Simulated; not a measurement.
**ScCl3 bilayer (AA) in a perpendicular field**

Aim: how the ScCl3 bilayer (AA) screens a field along its normal, and what the field does to its bands. A positive field points along +c.

Main program and level: unnamed code; plane-wave DFT, PBE-D3(BJ), built-in PAW.

This is a report of a sequence of runs, with most program output left out.

## (1) Starting point

The cell holds 16 atoms: 12 Cl and 4 Sc. Cell: a = 6.703 Å, b = 6.702 Å, c = 49.413 Å, α = 90.0°, β = 90.0°, γ = 120.0°. Regions: layer 1: ScCl3, 8 atoms (6 Cl and 2 Sc); layer 2: ScCl3, 8 atoms (6 Cl and 2 Sc). Vacuum lies along c.

## (2) Relaxation

The starting cell is a guess, so the in-plane lattice and the atoms are relaxed first, with the slab cut off from its images along the normal.

File input.yaml:

```yaml
crystal:
  lattice:
    - [6.7025, 0.0, 0.0]
    - [-3.35125, 5.8045352689, 0.0]
    - [0.0, 0.0, 49.4126800026]
  atoms:
    - { symbol: Cl, position: [0.64, 0.0, 0.4067781792] }
    - { symbol: Cl, position: [0.0, 0.64, 0.4067781792] }
    - { symbol: Cl, position: [0.36, 0.36, 0.4067781792] }
    - { symbol: Sc, position: [0.3333333333, 0.6666666667, 0.4377048563] }
    - { symbol: Sc, position: [0.6666666667, 0.3333333333, 0.4377048563] }
    - { symbol: Cl, position: [0.36, 0.0, 0.4686315334] }
    - { symbol: Cl, position: [0.0, 0.36, 0.4686315334] }
    - { symbol: Cl, position: [0.64, 0.64, 0.4686315334] }
    - { symbol: Cl, position: [0.64, 0.0, 0.5313684666] }
    - { symbol: Cl, position: [0.0, 0.64, 0.5313684666] }
    - { symbol: Cl, position: [0.36, 0.36, 0.5313684666] }
    - { symbol: Sc, position: [0.3333333333, 0.6666666667, 0.5622951437] }
    - { symbol: Sc, position: [0.6666666667, 0.3333333333, 0.5622951437] }
    - { symbol: Cl, position: [0.36, 0.0, 0.5932218208] }
    - { symbol: Cl, position: [0.0, 0.36, 0.5932218208] }
    - { symbol: Cl, position: [0.64, 0.64, 0.5932218208] }
  periodic: [true, true, false]
kpoints:
  mp_grid: { grid: [6, 6, 1] }
hamiltonian:
  xc: pbe
  dispersion: d3bj
scf:
  occupations: { method: fermi_dirac, width: 0.05 }
  convergence: { dr2_threshold: 1.0e-09 }
relax:
  f_tol: 0.004
  max_steps: 90
  cell: {}
output:
  write_potential: true
  write_density: true
  volumetric_format: npy
```

Command:

```bash
$ dft run input.yaml --threads 4 --pin off --max-ram 12288MiB --backend cpu --events-out ev --progress --plain --runs-dir out
```

Elapsed: 2.6 min, on 4 threads of Intel Xeon Platinum 8375C at 2.90GHz (Ice Lake), shared host; peak memory 4 GiB; 9.4 min of CPU time.

The steps of the relaxation:

| step | energy less that of the first step (eV) | largest force component (eV/Å) | volume (Å³) |
| --- | --- | --- | --- |
| 1 | 0.0000 | 1.0512 | 1922.40 |
| 2 | -1.3717 | 0.4193 | 1861.06 |
| 3 | -1.6542 | 0.0583 | 1791.21 |
| 4 | -1.7017 | 0.0290 | 1740.49 |
| 5 | -1.7087 | 0.0059 | 1726.61 |
| 6 | -1.7089 | 0.0011 | 1728.14 |
| 7 | -1.7089 | 0.0014 | 1727.84 |
| 8* | -1.7071 | 0.0015 | 1727.84 |

Relaxation steps marked * repeat the geometry before them on a plane-wave basis chosen anew for their cell, so energy and pressure can jump there.

The run keeps the 12 symmetry operations that it works with, so distortions that break them were not tested.

| cell as run | before | after | change |
| --- | --- | --- | --- |
| a (Å) | 6.703 | 6.354 | -5.2 % |
| b (Å) | 6.702 | 6.354 | -5.2 % |

The atoms that moved most (Å, along periodic axes as changes of fractional coordinates times the final cell, across vacuum about the mean position):

| atom | dx | dy | dz | length |
| --- | --- | --- | --- | --- |
| Cl1 | 0.010 | 0.000 | 0.198 | 0.198 |
| Cl2 | -0.005 | 0.009 | 0.198 | 0.198 |
| Cl3 | -0.005 | -0.009 | 0.198 | 0.198 |
| Cl16 | 0.005 | 0.009 | -0.198 | 0.198 |
| Cl15 | 0.005 | -0.009 | -0.198 | 0.198 |
| Cl14 | -0.010 | 0.000 | -0.198 | 0.198 |
| Sc12 | 0.000 | 0.000 | -0.096 | 0.096 |
| Sc13 | 0.000 | 0.000 | -0.096 | 0.096 |

Numbers from this step:

```
gap on the k-mesh : 3.783 eV
```

The lattice constant a goes from 6.703 to 6.354 Å.

## (3) Atoms held, field 0, start network

A sawtooth potential applies the field, turning back in the middle of the vacuum. With the dipole correction the typed value is the field outside the slab. The induced dipole is small, so the SCF threshold is tight.

The cell differs from the one that the last finished run ended in (c 49.413 → 26.816 Å).

File input.yaml:

```yaml
crystal:
  lattice:
    - [6.3542857664, 0.0, 0.0]
    - [-3.1771428832, 5.5029728966, 0.0]
    - [0.0, 0.0, 26.8163007513]
  atoms:
    - { symbol: Cl, position: [0.6415935208, 0.0, 0.335616761] }
    - { symbol: Cl, position: [0.0, 0.6415935208, 0.335616761] }
    - { symbol: Cl, position: [0.3584064792, 0.3584064792, 0.335616761] }
    - { symbol: Sc, position: [0.3333333333, 0.6666666667, 0.3887848629] }
    - { symbol: Sc, position: [0.6666666667, 0.3333333333, 0.3887848629] }
    - { symbol: Cl, position: [0.3549019023, 0.0, 0.4414342315] }
    - { symbol: Cl, position: [0.0, 0.3549019023, 0.4414342315] }
    - { symbol: Cl, position: [0.6450980977, 0.6450980977, 0.4414342315] }
    - { symbol: Cl, position: [0.6450980977, 0.0, 0.5585657685] }
    - { symbol: Cl, position: [0.0, 0.6450980977, 0.5585657685] }
    - { symbol: Cl, position: [0.3549019023, 0.3549019023, 0.5585657685] }
    - { symbol: Sc, position: [0.3333333333, 0.6666666667, 0.6112151371] }
    - { symbol: Sc, position: [0.6666666667, 0.3333333333, 0.6112151371] }
    - { symbol: Cl, position: [0.3584064792, 0.0, 0.664383239] }
    - { symbol: Cl, position: [0.0, 0.3584064792, 0.664383239] }
    - { symbol: Cl, position: [0.6415935208, 0.6415935208, 0.664383239] }
kpoints:
  mp_grid: { grid: [12, 12, 1] }
  band_path:
    path: [[0, 0, 0], [0.5, 0, 0], [0.33333333, 0.33333333, 0], [0, 0, 0]]
    npoints: 16
hamiltonian:
  xc: pbe
  dispersion: d3bj
scf:
  occupations: { method: fermi_dirac, width: 0.02585 }
  convergence: { dr2_threshold: 1.0e-10 }
efield:
  axis: 3
  dipole_correction: true
  ramp_position: 0.97
  ramp_width: 0.06
  amplitude: 0
output:
  dos: { projected: true, e_range: [-6, 5] }
  bader: true
  write_potential: true
  write_density: true
  volumetric_format: npy
  elf: true
```

Run time: 1.8 min. Hardware: 4 threads; peak memory 3.6 GiB; 6.9 min of CPU time.

This step gave:

| Item | Value |
| --- | --- |
| dipole along the normal | -1.27e-8 e·Å |
| gap along the path | 3.783 eV |
| smallest direct gap along the path | 3.783 eV |
| ionisation energy, upper face | 8.107 eV |
| electron affinity, upper face | 4.324 eV |
| gap, the smaller of path and mesh | 3.783 eV |

Running mean over a fixed 2.5 Å (it still follows the layers) of the planar mean; the ramp of the sawtooth is left out. Electron's electrostatic potential energy less the Fermi level against z:

z (Å), electron's electrostatic potential energy less the Fermi level (eV) and a bar from the least value:
```
      3.5       6.22 ##############################
      4.0       6.22 ##############################
      4.5       6.22 ##############################
      5.0       6.22 ##############################
      5.5       6.22 ##############################
      6.0       6.21 ##############################
      6.5       6.15 ##############################
      7.0       5.84 #############################
      7.5       4.49 #########################
      8.0       2.32 ##################
      8.5       0.47 #############
      9.0      -1.31 #######
      9.5      -3.14 ##
     10.0      -3.60 
     10.5      -3.54 
     11.0      -3.65 
     11.5      -2.72 ###
     12.0      -0.78 #########
     12.5       0.86 ##############
     13.0       2.56 ###################
     13.5       3.19 #####################
     14.0       1.95 #################
     14.5       0.29 ############
     15.0      -1.49 #######
     15.5      -3.27 #
     16.0      -3.63 
     16.5      -3.53 
     17.0      -3.60 
     17.5      -2.55 ###
     18.0      -0.59 #########
     18.5       1.08 ##############
     19.0       3.13 #####################
     19.5       5.14 ###########################
     20.0       6.02 #############################
     20.5       6.18 ##############################
     21.0       6.21 ##############################
     21.5       6.22 ##############################
     22.0       6.22 ##############################
     22.5       6.22 ##############################
     23.0       6.22 ##############################
     23.5       6.22 ##############################
```

The density of states has structure finer than the step of the table below, so its rows give means over 0.2 eV, whole bins alone (the curve runs from -6 to 3.54 eV). Peaks (eV: height): -4.13: 61.7, -3.96: 83.4, -3.68: 68.3, -3.57: 49.9, -2.31: 58.9, 2.46: 68.3, 2.68: 59.3.

The density of states by energy, zero at the Fermi level of the run, which the smearing sets inside the gap; means over each step:

| energy (eV) | density of states (states/eV a cell) |
| --- | --- |
| -4.8 | 0 |
| -4.6 | 18.7 |
| -4.4 | 11.7 |
| -4.2 | 22.3 |
| -4.0 | 38.0 |
| -3.8 | 31.7 |
| -3.6 | 34.5 |
| -3.4 | 18.8 |
| -3.2 | 14.7 |
| -3.0 | 18.9 |
| -2.8 | 24.2 |
| -2.6 | 26.8 |
| -2.4 | 34.9 |
| -2.2 | 25.5 |
| -2.0 | 34.0 |
| -1.8 | 0.832 |
| -1.6 | 0 |
| -1.4 | 0 |
| -1.2 | 0 |
| -1.0 | 0 |
| -0.8 | 0 |
| -0.6 | 0 |
| -0.4 | 0 |
| -0.2 | 0 |
| 0.0 | 0 |
| 0.2 | 0 |
| 0.4 | 0 |
| 0.6 | 0 |
| 0.8 | 0 |
| 1.0 | 0 |
| 1.2 | 0 |
| 1.4 | 0 |
| 1.6 | 0 |
| 1.8 | 0.904 |
| 2.0 | 31.0 |
| 2.2 | 24.0 |
| 2.4 | 25.6 |
| 2.6 | 29.5 |
| 2.8 | 9.96 |
| 3.0 | 0 |

Projected DOS per atom over height of the atomic layer and energy from the Fermi level. Layers: Cl3 Sc2 Cl3 Cl3 Sc2 Cl3 from below.

Ten even steps from '_' (0.0 states/eV) to '@' (5.7 states/eV), each cell a mean:
```
____________
__--____--__
__@@____@@__
__%%____%%__
____________
____________
____________
____________
____________
____________
____________
____________
::__::::__::
==__----__==
--__----__--
::__::::__::
--::----::--
--..----..--
....::::....
____________
____________
____________
```
Columns: height of the atomic layer (Å) from 9 to 17.8 (not evenly spaced); rows upwards: energy from the Fermi level (eV) from -5.96 to 3.49.

Electronic bands along the path, in eV, zero at the Fermi level of the run, which the smearing sets inside the gap:

| point | band 61 | band 62 | band 63 | band 64 | band 65 | band 66 | band 67 | band 68 |
| --- | --- | --- | --- | --- | --- | --- | --- | --- |
| Γ | -1.95 | -1.95 | -1.93 | -1.93 | 2.23 | 2.23 | 2.26 | 2.26 |
| halfway | -2.07 | -1.98 | -1.97 | -1.93 | 2.06 | 2.07 | 2.09 | 2.13 |
| M | -2.02 | -1.99 | -1.98 | -1.89 | 1.90 | 1.92 | 1.98 | 2.01 |
| halfway | -2.06 | -2.05 | -1.98 | -1.95 | 1.91 | 1.94 | 1.95 | 1.97 |
| K | -2.15 | -2.10 | -1.99 | -1.99 | 1.92 | 1.92 | 1.94 | 1.94 |
| halfway | -2.07 | -2.04 | -2.00 | -1.93 | 2.04 | 2.05 | 2.06 | 2.08 |
| Γ | -1.95 | -1.95 | -1.93 | -1.93 | 2.23 | 2.23 | 2.26 | 2.26 |

Electrostatic potential energy in the ca plane at fractional y = 0.333, with atoms of Cl and Sc within 0.2 Å of it. With pseudopotentials it is smooth inside the atoms' cores, unlike the true potential.

Ten even steps from '0' (-52 eV) to '9' (4 eV), each cell a mean:
```
99999999972003799999999998400169999999999999
99999998886336899999999988742489999999999999
99999887788788999999998777877899999999999999
99999864357899999999986435789999999999999999
99998730026899999999974101579999999999999999
99998620015899999999873000479999999999999999
99998740026899999999975101589999999999999999
99998865467899999999987545789999999999999999
99877788788999999998778878899999999999999999
99621478999999999973136899999999999999999999
98300169999999999960004899999999999999999999
98400179999999999961005899999999999999999999
99743589999999999984347999999999999999999999
99988899999999999998889999999999999999999999
99999999998778999999999999987899999999999999
99999999985225899999999999732489999999999999
99999999972002799999999998400169999999999999
```
Columns run along c (16.0 Å, from fractional 0.29 to 0.88 of the cell; values clipped at the 3rd and 97th percentile), rows up along a (6.4 Å). Atoms in or near the plane, at fractional coordinates: Cl at (0.34, 0.36), Sc at (0.39, 0.67), Cl at (0.44, 0.00), Cl at (0.56, 0.35), Sc at (0.61, 0.67), Cl at (0.66, 0.00).

ELF in the ca plane at fractional y = 0.333, with atoms of Cl and Sc within 0.2 Å of it. It is the smooth field of the valence electrons, not physical close to the nuclei.

Values, 9 rows by 16 columns, each cell a mean:
```
0.00 0.00 0.00 0.00 0.00 0.00 0.02 0.05 0.12 0.75 0.76 0.57 0.02 0.05 0.14 0.77
0.00 0.00 0.00 0.00 0.00 0.00 0.02 0.06 0.20 0.40 0.69 0.26 0.02 0.06 0.21 0.42
0.00 0.00 0.00 0.00 0.00 0.00 0.01 0.06 0.52 0.47 0.08 0.02 0.01 0.07 0.53 0.45
0.00 0.00 0.00 0.00 0.00 0.01 0.11 0.20 0.53 0.42 0.04 0.01 0.10 0.19 0.56 0.39
0.00 0.00 0.00 0.00 0.00 0.13 0.62 0.79 0.37 0.07 0.06 0.03 0.58 0.78 0.33 0.07
0.00 0.00 0.00 0.00 0.01 0.26 0.81 0.66 0.68 0.06 0.03 0.08 0.80 0.65 0.65 0.05
0.00 0.00 0.00 0.00 0.01 0.21 0.77 0.82 0.62 0.08 0.10 0.06 0.75 0.81 0.59 0.07
0.00 0.00 0.00 0.00 0.00 0.05 0.35 0.58 0.24 0.52 0.74 0.26 0.29 0.59 0.22 0.54
0.00 0.00 0.00 0.00 0.00 0.00 0.01 0.04 0.14 0.77 0.74 0.60 0.02 0.04 0.16 0.79
```
Columns run along c (16.0 Å, from fractional 0.06 to 0.66 of the cell), rows up along a (6.4 Å). Atoms in or near the plane, at fractional coordinates: Cl at (0.34, 0.36), Sc at (0.39, 0.67), Cl at (0.44, 0.00), Cl at (0.56, 0.35), Sc at (0.61, 0.67).

Valence density in the ca plane at fractional y = 0.333, with atoms of Cl and Sc within 0.2 Å of it. It is the smooth field of the valence electrons, not physical close to the nuclei.

Values in e/Å³, 9 rows by 16 columns, each cell a mean:
```
0.0 0.0 0.0 0.0 0.0 0.0 0.0 0.0 0.1 0.9 1.3 0.3 0.0 0.0 0.1 1.0
0.0 0.0 0.0 0.0 0.0 0.0 0.0 0.1 0.5 0.5 0.4 0.1 0.0 0.1 0.5 0.5
0.0 0.0 0.0 0.0 0.0 0.0 0.0 0.1 3.9 2.6 0.1 0.0 0.0 0.1 4.3 2.2
0.0 0.0 0.0 0.0 0.0 0.0 0.0 0.1 2.9 1.8 0.1 0.0 0.0 0.2 3.2 1.5
0.0 0.0 0.0 0.0 0.0 0.0 0.2 0.8 0.4 0.1 0.1 0.0 0.2 0.8 0.4 0.1
0.0 0.0 0.0 0.0 0.0 0.0 0.7 1.3 0.6 0.0 0.0 0.0 0.7 1.3 0.5 0.0
0.0 0.0 0.0 0.0 0.0 0.0 0.4 1.3 0.4 0.0 0.0 0.0 0.5 1.4 0.4 0.0
0.0 0.0 0.0 0.0 0.0 0.0 0.1 0.2 0.1 0.3 0.5 0.1 0.1 0.2 0.1 0.3
0.0 0.0 0.0 0.0 0.0 0.0 0.0 0.0 0.1 0.9 1.3 0.3 0.0 0.0 0.1 0.9
```
Columns run along c (16.0 Å, from fractional 0.06 to 0.66 of the cell), rows up along a (6.4 Å). Atoms in or near the plane, at fractional coordinates: Cl at (0.34, 0.36), Sc at (0.39, 0.67), Cl at (0.44, 0.00), Cl at (0.56, 0.35), Sc at (0.61, 0.67).

The gap is 3.78 eV, with the valence edge 8.11 eV and the conduction edge 4.32 eV under the upper vacuum level.

## (4) Atoms held, field 0.03 V/Å

input.yaml: that of step 3 with these lines changed.

```diff
@@ -38,6 +38,4 @@
   ramp_width: 0.06
-  amplitude: 0
+  amplitude: 0.03
 output:
-  dos: { projected: true, e_range: [-6, 5] }
-  bader: true
   write_potential: true
@@ -45,2 +43 @@
   volumetric_format: npy
-  elf: true
```

Wall time 72 s (4 threads); peak memory 3.2 GiB; 4.7 min of CPU time.

The dipole is 0.0461 e·Å, and the gap 3.755 eV.

## (5) Atoms held, field -0.03 V/Å

input.yaml: that of step 4 with these lines changed.

```diff
@@ -38,3 +38,3 @@
   ramp_width: 0.06
-  amplitude: 0.03
+  amplitude: -0.03
 output:
```

Wall time 75 s (4 threads); peak memory 3.2 GiB.

The dipole is -0.0461 e·Å, and the gap 3.755 eV.

## (6) Single point, field 0.15 V/Å

input.yaml: that of step 5 with these lines changed.

```diff
@@ -36,5 +36,5 @@
   dipole_correction: true
-  ramp_position: 0.97
-  ramp_width: 0.06
-  amplitude: -0.03
+  ramp_position: 0.9523
+  ramp_width: 0.0955
+  amplitude: 0.15
 output:
```

Run time: 70 s. Hardware: 4 threads; peak memory 3.2 GiB; 4.5 min of CPU time.

The dipole is 0.230 e·Å, and the gap 3.534 eV.

## (7) Atoms held, field 0.25 V/Å

input.yaml: that of step 6 with these lines changed.

```diff
@@ -38,3 +38,3 @@
   ramp_width: 0.0955
-  amplitude: 0.15
+  amplitude: 0.25
 output:
```

It took 67 s on 4 threads; peak memory 3.2 GiB; 4.4 min of CPU time.

The dipole is 0.384 e·Å, and the gap 3.331 eV.

## (8) Single point, field -0.25 V/Å

input.yaml: that of step 7 with these lines changed.

```diff
@@ -38,4 +38,6 @@
   ramp_width: 0.0955
-  amplitude: 0.25
+  amplitude: -0.25
 output:
+  dos: { projected: true, e_range: [-6, 5] }
+  bader: true
   write_potential: true
@@ -43 +45,2 @@
   volumetric_format: npy
+  elf: true
```

Elapsed: 99 s, on 4 threads; peak memory 3.6 GiB.

The dipole is -0.384 e·Å, and the gap 3.331 eV.

## (9) Response, atoms held

This step: plane-wave DFT, PBE-D3(BJ), built-in PAW; response to a field along the normal, atoms held.

The dipoles give the slope, and the difference of two potentials shows where the field is screened.

Numbers from this step:

```yaml
equivalent_conductor_thickness_p_eps_0ae: 7.946 Å
distance_between_the_outer_atoms: 8.816 Å
```

The dipole of the cell by applied field:

| applied field (V/Å) | dipole of the cell (e·Å) |
| --- | --- |
| -0.250 | -0.384 |
| -0.030 | -0.0461 |
| 0.000 | 0 |
| 0.030 | 0.0461 |
| 0.150 | 0.230 |
| 0.250 | 0.384 |

Local field over the applied field, running mean. From the potentials at -0.03 and 0.03 V/Å; running mean over 2.5 Å. Local field over applied field against z:

| z (Å) | local field over applied field |
| --- | --- |
| 5 | 0.999 |
| 6 | 0.986 |
| 7 | 0.880 |
| 8 | 0.581 |
| 9 | 0.296 |
| 10 | 0.201 |
| 11 | 0.206 |
| 12 | 0.321 |
| 13 | 0.519 |
| 14 | 0.493 |
| 15 | 0.287 |
| 16 | 0.200 |
| 17 | 0.207 |
| 18 | 0.335 |
| 19 | 0.643 |
| 20 | 0.915 |
| 21 | 0.991 |
| 22 | 0.999 |

Electrons, planar mean, per unit field. Induced electron density against z:

z (Å), induced electron density (e/Å³ per V/Å) and a bar from the least value:
```
      4.5    0.00000 ###############
      5.0    0.00000 ###############
      5.5    0.00001 ###############
      6.0    0.00005 ###############
      6.5    0.00019 ################
      7.0    0.00060 ##################
      7.5    0.00170 #######################
      8.0    0.00340 ##############################
      8.5    0.00278 ###########################
      9.0    0.00090 ###################
      9.5   -0.00053 #############
     10.0   -0.00114 ##########
     10.5    0.00023 ################
     11.0    0.00132 #####################
     11.5    0.00000 ###############
     12.0   -0.00143 #########
     12.5   -0.00328 #
     13.0   -0.00220 ######
     13.5    0.00051 #################
     14.0    0.00301 ############################
     14.5    0.00266 ###########################
     15.0    0.00081 ###################
     15.5   -0.00059 #############
     16.0   -0.00104 ###########
     16.5    0.00022 ################
     17.0    0.00137 #####################
     17.5   -0.00007 ###############
     18.0   -0.00149 #########
     18.5   -0.00348 
     19.0   -0.00282 ###
     19.5   -0.00119 ##########
     20.0   -0.00040 #############
     20.5   -0.00012 ###############
     21.0   -0.00003 ###############
     21.5   -0.00001 ###############
     22.0    0.00000 ###############
     22.5    0.00000 ###############
```

The smaller of the gaps on the path and on the k-mesh, counted as 0 under 0.03 eV; in a wide-gap layer a fall can come from a state in the tilted vacuum. The gap by applied field:

| applied field (V/Å) | gap (eV) |
| --- | --- |
| -0.250 | 3.33 |
| -0.030 | 3.76 |
| 0.000 | 3.78 |
| 0.030 | 3.76 |
| 0.150 | 3.53 |
| 0.250 | 3.33 |

By hand: between -0.03 and 0.03 V/Å the dipole changes by 0.09213 e·Å, a slope of 1.536 e·Å²/V. A perfect conductor of thickness t has p = ε₀AEt, so t = 180.95 × 1.536 / 34.967 = 7.95 Å (e/ε₀ = 180.95 V·Å, A in Å²).

The induced dipole is that of a conductor 7.95 Å thick.

(Continued in part 2 of 2.)

[Logs are printed without paths, hosts, clocks, repeated set-up lines and the standing remarks that a program may print on its own settings, such as how far it seeks lower states.]

[Hosts, paths, dates, database ids (printed as entryN), source tags and the programs' standing remarks are cut or masked in the printed files.]

[Maps of the electrostatic potential energy from the program leave out the sawtooth potential of an applied field or a dipole correction, so their vacuum need not be flat; planar profiles and work functions include it.]
